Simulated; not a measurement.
# Cl on Ni(111): change of the work function

How does Cl on the hcp site change the work function of Ni(111) as the layer fills?

Main program and level: unnamed code; plane-wave DFT, PBE, built-in PAW, in the first sound run; inputs show where later runs differ.

Report form: the programs' logs are mostly left out.

### Step 1. Set-up

The cell holds 4 atoms: 4 Ni. Its edges and angles: a = 2.489 Å, b = 2.489 Å, c = 24.097 Å, α = 90.0°, β = 90.0°, γ = 60.0°. Vacuum lies along c.

### Step 2. The clean slab

The bare slab comes first, as the zero from which every change is counted. The two lowest layers are held at bulk places and the upper ones relax. The dipole correction removes the false field that a one-sided slab makes across the periodic vacuum, so each face gets a flat vacuum level of its own.

input.yaml

```yaml
crystal:
  lattice:
    - [2.4890158698, 0.0, 0.0]
    - [1.2445079349, 2.1555509736, 0.0]
    - [0.0, 0.0, 24.0968188426]
  atoms:
    - { symbol: Ni, position: [0.0, 0.0, 0.3734932839], spin: 0.7 }
    - { symbol: Ni, position: [0.3333333333, 0.3333333333, 0.4578310946], spin: 0.7 }
    - { symbol: Ni, position: [0.6666666667, 0.6666666667, 0.5421689054], spin: 0.7 }
    - { symbol: Ni, position: [0.0, 0.0, 0.6265067161], spin: 0.7 }
magnetization:
  spin_polarized: true
kpoints:
  mp_grid: { grid: [14, 14, 1] }
hamiltonian:
  xc: pbe
scf:
  occupations: { method: fermi_dirac, width: 0.1 }
  convergence: { dr2_threshold: 1.0e-08 }
efield:
  axis: 3
  dipole_correction: true
  ramp_position: 0.97
  ramp_width: 0.06
relax:
  f_tol: 0.02
  max_steps: 60
  constraints: [{ sites: [0, 1] }]
output:
  write_potential: true
  write_density: true
  volumetric_format: npy
```

Command:

```
$ dft run input.yaml --threads 4 --pin off --max-ram 12288MiB --backend cpu --events-out ev --progress --plain --runs-dir out
```

Run time: 40 s. Hardware: 4 threads of Arm Neoverse V1, shared host; peak memory 0.55 GiB; 2.6 min of CPU time.

Relaxation path:

| step | energy less that of the first step (eV) | largest force component (eV/Å) |
| --- | --- | --- |
| 1 | 0.0000 | 0.1401 |
| 2 | -0.0013 | 0.0830 |
| 3 | -0.0020 | 0.0023 |

The run keeps the 6 symmetry operations that it works with, so distortions that break them were not tested.

The atoms that moved most (Å):

| atom | dx | dy | dz | length |
| --- | --- | --- | --- | --- |
| Ni4 | 0.000 | 0.000 | -0.032 | 0.032 |
| Ni3 | 0.000 | 0.000 | -0.007 | 0.007 |

Final coordinates:

```xyz
4
Lattice="2.4890 0.0000 0.0000 1.2445 2.1556 0.0000 0.0000 0.0000 24.0968" Properties=species:S:1:pos:R:3
Ni    0.0000    0.0000    9.0000
Ni    1.2445    0.7185   11.0323
Ni    2.4890    1.4370   13.0580
Ni    0.0000    0.0000   15.0643
```

This step gave:

```yaml
energy_at_zero_smearing: -23357.5819 eV
total_moment: 2.648 μB
site_moments: 0.7003, 0.7056, 0.7067, 0.7019 μB
work_function_upper_face: 5.074 eV
dipole_along_the_normal: 3.03e-4 e·Å
```

Running mean over 2.032 Å of the planar mean; the ramp of the sawtooth is left out. Table of electron's electrostatic potential energy less the Fermi level by z:

| z (Å) | electron's electrostatic potential energy less the Fermi level (eV) |
| --- | --- |
| 3.0 | 5.08 |
| 3.5 | 5.08 |
| 4.0 | 5.08 |
| 4.5 | 5.08 |
| 5.0 | 5.08 |
| 5.5 | 5.07 |
| 6.0 | 5.03 |
| 6.5 | 4.90 |
| 7.0 | 4.40 |
| 7.5 | 2.24 |
| 8.0 | -3.19 |
| 8.5 | -8.38 |
| 9.0 | -10.0 |
| 9.5 | -10.3 |
| 10.0 | -10.3 |
| 10.5 | -10.4 |
| 11.0 | -10.4 |
| 11.5 | -10.4 |
| 12.0 | -10.5 |
| 12.5 | -10.5 |
| 13.0 | -10.4 |
| 13.5 | -10.5 |
| 14.0 | -10.6 |
| 14.5 | -10.5 |
| 15.0 | -10.2 |
| 15.5 | -8.80 |
| 16.0 | -3.99 |
| 16.5 | 1.73 |
| 17.0 | 4.26 |
| 17.5 | 4.85 |
| 18.0 | 5.02 |
| 18.5 | 5.06 |
| 19.0 | 5.07 |
| 19.5 | 5.07 |
| 20.0 | 5.07 |
| 20.5 | 5.07 |
| 21.0 | 5.07 |

Site moment by atom:

| atom | site moment (μB) |
| --- | --- |
| Ni1 | 0.700 |
| Ni2 | 0.706 |
| Ni3 | 0.707 |
| Ni4 | 0.702 |

The relaxation took 3 steps and lowered the energy by 0.0020 eV; the largest force on the free atoms ends at 0.0023 eV/Å.

The work function of the upper face is 5.07 eV.

### Step 3. Adsorbate added, k-mesh 7×7×1, coverage 0.25 ML

System of this step: Cl/Ni(111). The cell holds 17 atoms: 16 Ni and 1 Cl. Its edges and angles: a = 4.978 Å, b = 4.978 Å, c = 25.953 Å, α = 90.0°, β = 90.0°, γ = 60.0°. Vacuum lies along c.

The clean slab as it ended is repeated in the plane and the adsorbate is set on one face; the cell's size fixes the coverage, and the k-mesh shrinks with it to keep the sampling density about even. Adsorbate and upper layers relax, since the dipole depends on the height.

input.yaml

```yaml
crystal:
  lattice:
    - [4.9780317395, 0.0, 0.0]
    - [2.4890158698, 4.3111019473, 0.0]
    - [0.0, 0.0, 25.9527410432]
  atoms:
    - { symbol: Ni, position: [0.0, 0.0, 0.3467841792], spin: 0.7 }
    - { symbol: Ni, position: [0.1666666667, 0.1666666667, 0.4250908576], spin: 0.71 }
    - { symbol: Ni, position: [0.3333333333, 0.3333333333, 0.5031450761], spin: 0.71 }
    - { symbol: Ni, position: [0.0, 0.0, 0.5804527144], spin: 0.7 }
    - { symbol: Ni, position: [0.0, 0.5, 0.3467841792], spin: 0.7 }
    - { symbol: Ni, position: [0.1666666667, 0.6666666667, 0.4250908576], spin: 0.71 }
    - { symbol: Ni, position: [0.3333333333, 0.8333333333, 0.5031450761], spin: 0.71 }
    - { symbol: Ni, position: [0.0, 0.5, 0.5804527144], spin: 0.7 }
    - { symbol: Ni, position: [0.5, 0.0, 0.3467841792], spin: 0.7 }
    - { symbol: Ni, position: [0.6666666667, 0.1666666667, 0.4250908576], spin: 0.71 }
    - { symbol: Ni, position: [0.8333333333, 0.3333333333, 0.5031450761], spin: 0.71 }
    - { symbol: Ni, position: [0.5, 0.0, 0.5804527144], spin: 0.7 }
    - { symbol: Ni, position: [0.5, 0.5, 0.3467841792], spin: 0.7 }
    - { symbol: Ni, position: [0.6666666667, 0.6666666667, 0.4250908576], spin: 0.71 }
    - { symbol: Ni, position: [0.8333333333, 0.8333333333, 0.5031450761], spin: 0.71 }
    - { symbol: Ni, position: [0.5, 0.5, 0.5804527144], spin: 0.7 }
    - { symbol: Cl, position: [0.3333333333, 0.3333333333, 0.6532158208] }
magnetization:
  spin_polarized: true
kpoints:
  mp_grid: { grid: [7, 7, 1] }
hamiltonian:
  xc: pbe
scf:
  occupations: { method: fermi_dirac, width: 0.1 }
  convergence: { dr2_threshold: 1.0e-08 }
efield:
  axis: 3
  dipole_correction: true
  ramp_position: 0.97
  ramp_width: 0.06
relax:
  f_tol: 0.02
  max_steps: 60
  constraints: [{ sites: [0, 1, 4, 5, 8, 9, 12, 13] }]
output:
  bader: true
  dos: { projected: true, e_range: [-8, 4] }
  write_potential: true
  write_density: true
  volumetric_format: npy
  elf: true
```

It took 10 min on 4 threads; peak memory 3.1 GiB.

Relaxation path:

| step | energy less that of the first step (eV) | largest force component (eV/Å) |
| --- | --- | --- |
| 1 | 0.0000 | 0.5190 |
| 2 | -0.0238 | 0.4000 |
| 3 | -0.0523 | 0.0626 |
| 4 | -0.0526 | 0.0273 |
| 5 | -0.0527 | 0.0003 |

Forces are held to the 6 operations that the run works with; a distortion that breaks them can't arise in this run.

The atoms that moved most (Å):

| atom | dx | dy | dz | length |
| --- | --- | --- | --- | --- |
| Cl17 | 0.000 | 0.000 | -0.071 | 0.071 |
| Ni4 | 0.000 | 0.000 | -0.066 | 0.066 |
| Ni8 | -0.010 | 0.006 | 0.035 | 0.037 |
| Ni16 | 0.010 | 0.006 | 0.035 | 0.037 |
| Ni12 | 0.000 | -0.011 | 0.035 | 0.037 |
| Ni15 | -0.010 | -0.006 | 0.005 | 0.012 |
| Ni7 | 0.010 | -0.006 | 0.005 | 0.012 |
| Ni11 | 0.000 | 0.011 | 0.005 | 0.012 |

The relaxed structure:

```xyz
17
Lattice="4.9780 0.0000 0.0000 2.4890 4.3111 0.0000 0.0000 0.0000 25.9527" Properties=species:S:1:pos:R:3
Ni    0.0000    0.0000    9.0000
Ni    1.2445    0.7185   11.0323
Ni    2.4890    1.4370   13.0471
Ni    0.0000    0.0000   14.9987
Ni    1.2445    2.1556    9.0000
Ni    2.4890    2.8741   11.0323
Ni    3.7433    3.5869   13.0630
Ni    1.2349    2.1611   15.0997
Ni    2.4890    0.0000    9.0000
Ni    3.7335    0.7185   11.0323
Ni    4.9780    1.4483   13.0630
Ni    2.4890   -0.0110   15.0997
Ni    3.7335    2.1556    9.0000
Ni    4.9780    2.8741   11.0323
Ni    6.2128    3.5869   13.0630
Ni    3.7431    2.1611   15.0997
Cl    2.4890    1.4370   16.8815
```

This step gave:

```yaml
energy_at_zero_smearing: -94511.7556 eV
total_moment: 10.59 μB
work_function_upper_face: 5.026 eV
work_function_lower_face: 5.073 eV
dipole_along_the_normal: 0.005479 e·Å
step_between_the_vacuum_levels: -0.04622 eV
```

Running mean over 2.032 Å of the planar mean; the ramp of the sawtooth is left out. The electron's electrostatic potential energy less the Fermi level by z:

| z (Å) | electron's electrostatic potential energy less the Fermi level (eV) |
| --- | --- |
| 4 | 5.07 |
| 5 | 5.07 |
| 6 | 5.02 |
| 7 | 4.38 |
| 8 | -3.19 |
| 9 | -10.1 |
| 10 | -10.3 |
| 11 | -10.4 |
| 12 | -10.5 |
| 13 | -10.4 |
| 14 | -10.5 |
| 15 | -10.4 |
| 16 | -6.29 |
| 17 | 0.956 |
| 18 | 3.53 |
| 19 | 4.95 |
| 20 | 5.02 |
| 21 | 5.03 |
| 22 | 5.03 |

The density of states has structure finer than the step of the table below, so its rows give means over 0.25 eV, whole bins alone (the curve runs from -8 to 1.98 eV). Peaks (eV: height): total -2.080: 58.6, -1.680: 56.1, -1.590: 71.0, -1.290: 59.3, -0.990: 65.3, -0.660: 81.2, -0.600: 71.1; up -2.170: 34.6, -2.080: 40.7, -1.680: 32.1, -1.560: 39.3, -0.930: 32.1, -0.660: 52.6, -0.600: 48.9; down -1.590: 38.0, -1.530: 35.9, -1.410: 34.7, -0.990: 38.4, 0.120: 40.1, 0.180: 41.4, 0.240: 34.7.

The density of states by energy, zero at the Fermi level; means over each step; values in states/eV a cell:

| energy (eV) | total | up | down |
| --- | --- | --- | --- |
| -7.75 | 0.933 | 0.467 | 0.466 |
| -7.50 | 0.991 | 0.495 | 0.496 |
| -7.25 | 2.05 | 1.02 | 1.03 |
| -7.00 | 2.21 | 1.13 | 1.09 |
| -6.75 | 2.18 | 1.08 | 1.11 |
| -6.50 | 3.18 | 1.65 | 1.54 |
| -6.25 | 1.72 | 0.880 | 0.839 |
| -6.00 | 3.78 | 2.25 | 1.52 |
| -5.75 | 7.49 | 3.60 | 3.89 |
| -5.50 | 3.68 | 1.91 | 1.77 |
| -5.25 | 7.83 | 4.69 | 3.14 |
| -5.00 | 9.83 | 4.96 | 4.87 |
| -4.75 | 9.10 | 5.54 | 3.56 |
| -4.50 | 10.1 | 6.23 | 3.89 |
| -4.25 | 11.6 | 6.81 | 4.79 |
| -4.00 | 21.9 | 15.1 | 6.85 |
| -3.75 | 22.4 | 15.8 | 6.61 |
| -3.50 | 24.2 | 12.5 | 11.7 |
| -3.25 | 25.9 | 13.7 | 12.2 |
| -3.00 | 26.7 | 14.1 | 12.6 |
| -2.75 | 28.5 | 17.1 | 11.4 |
| -2.50 | 33.1 | 22.0 | 11.1 |
| -2.25 | 40.3 | 27.9 | 12.4 |
| -2.00 | 42.2 | 23.8 | 18.3 |
| -1.75 | 41.5 | 17.4 | 24.1 |
| -1.50 | 51.5 | 21.8 | 29.7 |
| -1.25 | 42.6 | 25.0 | 17.7 |
| -1.00 | 48.4 | 27.0 | 21.4 |
| -0.75 | 51.6 | 35.7 | 15.9 |
| -0.50 | 40.2 | 16.8 | 23.4 |
| -0.25 | 22.9 | 2.77 | 20.2 |
| 0.00 | 29.2 | 3.48 | 25.7 |
| 0.25 | 27.6 | 2.35 | 25.3 |
| 0.50 | 7.14 | 2.75 | 4.40 |
| 0.75 | 6.21 | 3.22 | 2.99 |
| 1.00 | 6.88 | 2.60 | 4.27 |
| 1.25 | 4.58 | 1.16 | 3.42 |
| 1.50 | 4.75 | 2.90 | 1.85 |
| 1.75 | 5.90 | 3.32 | 2.58 |

Projected DOS per atom over height of the atomic layer and energy from the Fermi level. Layers: Ni4 Ni4 Ni4 Ni4 Cl from below.

Ten even steps from '_' (0.02 states/eV) to '@' (3.89 states/eV), each cell a mean:
```
__________
__________
__________
::::::::__
========__
##**++**__
%%****##__
%%****##__
##++++##__
******++__
========__
--====--__
::--==::..
..----....
__....__::
______..@@
________--
________--
________..
__________
__________
__________
```
Columns: height of the atomic layer (Å) from 9 to 16.9 (not evenly spaced); rows upwards: energy from the Fermi level (eV) from -7.96 to 1.95.

Projected DOS per atom, spin up over height of the atomic layer and energy from the Fermi level. Layers: Ni4 Ni4 Ni4 Ni4 Cl from below.

Ten even steps from '_' (0.01 states/eV) to '@' (2.01 states/eV), each cell a mean:
```
__________
__________
__________
__________
__________
++**++++..
@@####@@..
##++****__
%%====**__
%%####%%__
==++++==__
--====--__
::==++--..
::====....
..::::..::
______..@@
________--
________==
________..
__________
__________
__________
```
Columns: height of the atomic layer (Å) from 9 to 16.9 (not evenly spaced); rows upwards: energy from the Fermi level (eV) from -7.96 to 1.95.

Projected DOS per atom, spin down over height of the atomic layer and energy from the Fermi level. Layers: Ni4 Ni4 Ni4 Ni4 Cl from below.

Ten even steps from '_' (0.01 states/eV) to '@' (2.03 states/eV), each cell a mean:
```
__________
__________
..________
--------__
%%######__
##++++##__
**++==++__
@@****##__
**++**##__
--====--__
--------__
::====::__
..::::....
..::::__..
__....__--
______..@@
________::
________--
________..
__________
__________
__________
```
Columns: height of the atomic layer (Å) from 9 to 16.9 (not evenly spaced); rows upwards: energy from the Fermi level (eV) from -7.96 to 1.95.

Site moment by atom:

| atom | site moment (μB) |
| --- | --- |
| Ni1 | 0.698 |
| Ni2 | 0.702 |
| Ni3 | 0.730 |
| Ni4 | 0.760 |
| Ni5 | 0.704 |
| Ni6 | 0.702 |
| Ni7 | 0.683 |
| Ni8 | 0.681 |
| Ni9 | 0.704 |
| Ni10 | 0.702 |
| Ni11 | 0.683 |
| Ni12 | 0.681 |
| Ni13 | 0.704 |
| Ni14 | 0.697 |
| Ni15 | 0.683 |
| Ni16 | 0.681 |
| Cl17 | 0.061 |

Spin density in the ca plane at fractional y = 0.333, with atoms of Ni and Cl within 0.2 Å of it.

Ten even steps from '0' (0.0 e/Å³) to '9' (2.0 e/Å³), each cell a mean:
```
00000000000001100000000000000000000000000000
00000000000005820000000000000000000000000000
00000000000004610000000000000000000000000000
00000000000000100000000000000000000000000000
00000000000000000000000000000000000000000000
00000000000000000000000000000000000000000000
00000000000000000000000000000000000000000000
00000000000003410000000000000000000000000000
00000000000017920000000000000000000000000000
00000000000002310000000000000000000000000000
00000000000000000000000000000000000000000000
00000000000000000000000000000000000000000000
00000000000000000000000000000000000000000000
```
Columns run along c (16.0 Å, from fractional 0.31 to 0.92 of the cell), rows up along a (5.0 Å). Atoms in or near the plane, at fractional coordinates: Ni at (0.50, 0.33), Ni at (0.50, 0.83), Cl at (0.65, 0.33).

Electrostatic potential energy in the ca plane at fractional y = 0.333, with atoms of Ni and Cl within 0.2 Å of it. With pseudopotentials it is smooth inside the atoms' cores, unlike the true potential.

Ten even steps from '0' (-47 eV) to '9' (8 eV), each cell a mean:
```
98888998888851137988889999999999999999999999
99999999999820005899999999999999999999999999
99999999999830006899999999999999999999999999
98878998788863248987889999999999999999999999
97557886458988789875579999999999999999999999
97547886458998889874578989999999999999999999
98768988778874468887788645799999999999999999
99889999889830017998886200489999999999999999
99999999999720006899986000289999999999999999
99889998889840027988887201589999999999999999
98668987668886578986688756899999999999999999
97447886458998899864478999999999999999999999
97557887568987789875579999999999999999999999
```
Columns run along c (16.0 Å, from fractional 0.31 to 0.92 of the cell; values clipped at the 3rd and 97th percentile), rows up along a (5.0 Å). Atoms in or near the plane, at fractional coordinates: Ni at (0.50, 0.33), Ni at (0.50, 0.83), Cl at (0.65, 0.33).

ELF in the ca plane at fractional y = 0.333, with atoms of Ni and Cl within 0.2 Å of it. It is the smooth field of the valence electrons, not physical close to the nuclei.

Ten even steps from '0' (0.00) to '9' (0.88), each cell a mean:
```
22222222222223322222222100000000000000000000
33332222333235642233332100000000000000000000
33322222233225642233332100000000000000000000
22222222222222322222221100000000000000000000
12222222222222222222211234321000000000000000
12222222222222222222212578763100000000000000
22222222222222222222125899985200000000000000
33222222223224532222238878997310000000000000
33332222333235642232248746997410000000000000
32222222223224432222137889996310000000000000
22222222222222222222115899985200000000000000
12222222222222222222212577753100000000000000
22222222222222222222221123221000000000000000
```
Columns run along c (16.0 Å, from fractional 0.31 to 0.92 of the cell), rows up along a (5.0 Å). Atoms in or near the plane, at fractional coordinates: Ni at (0.50, 0.33), Ni at (0.50, 0.83), Cl at (0.65, 0.33).

The relaxation took 5 steps and lowered the energy by 0.053 eV; the largest force on the free atoms ends at 3.0e-4 eV/Å.

By hand: a sheet of dipoles makes a step −p/(ε₀A) in the electron's potential. With e/ε₀ = 180.95 V·Å, p = 0.005479 e·Å and A = 21.46 Å², that is −180.95 × (0.005479) / 21.46 = -0.046 eV, and the two vacuum levels of the run differ by -0.046 eV.

The covered face has 5.03 eV, -0.05 eV against the clean one; the bare back face has moved by -0.01 eV, a measure of how thin the slab is.

(Continued in part 2 of 3.)

[Logs are printed without paths, hosts, clocks, repeated set-up lines and the standing remarks that a program may print on its own settings, such as how far it seeks lower states.]

[Hosts, paths, dates, database ids (printed as entryN), source tags and the programs' standing remarks are cut or masked in the printed files.]

[Maps of the electrostatic potential energy from the program leave out the sawtooth potential of an applied field or a dipole correction, so their vacuum need not be flat; planar profiles and work functions include it.]
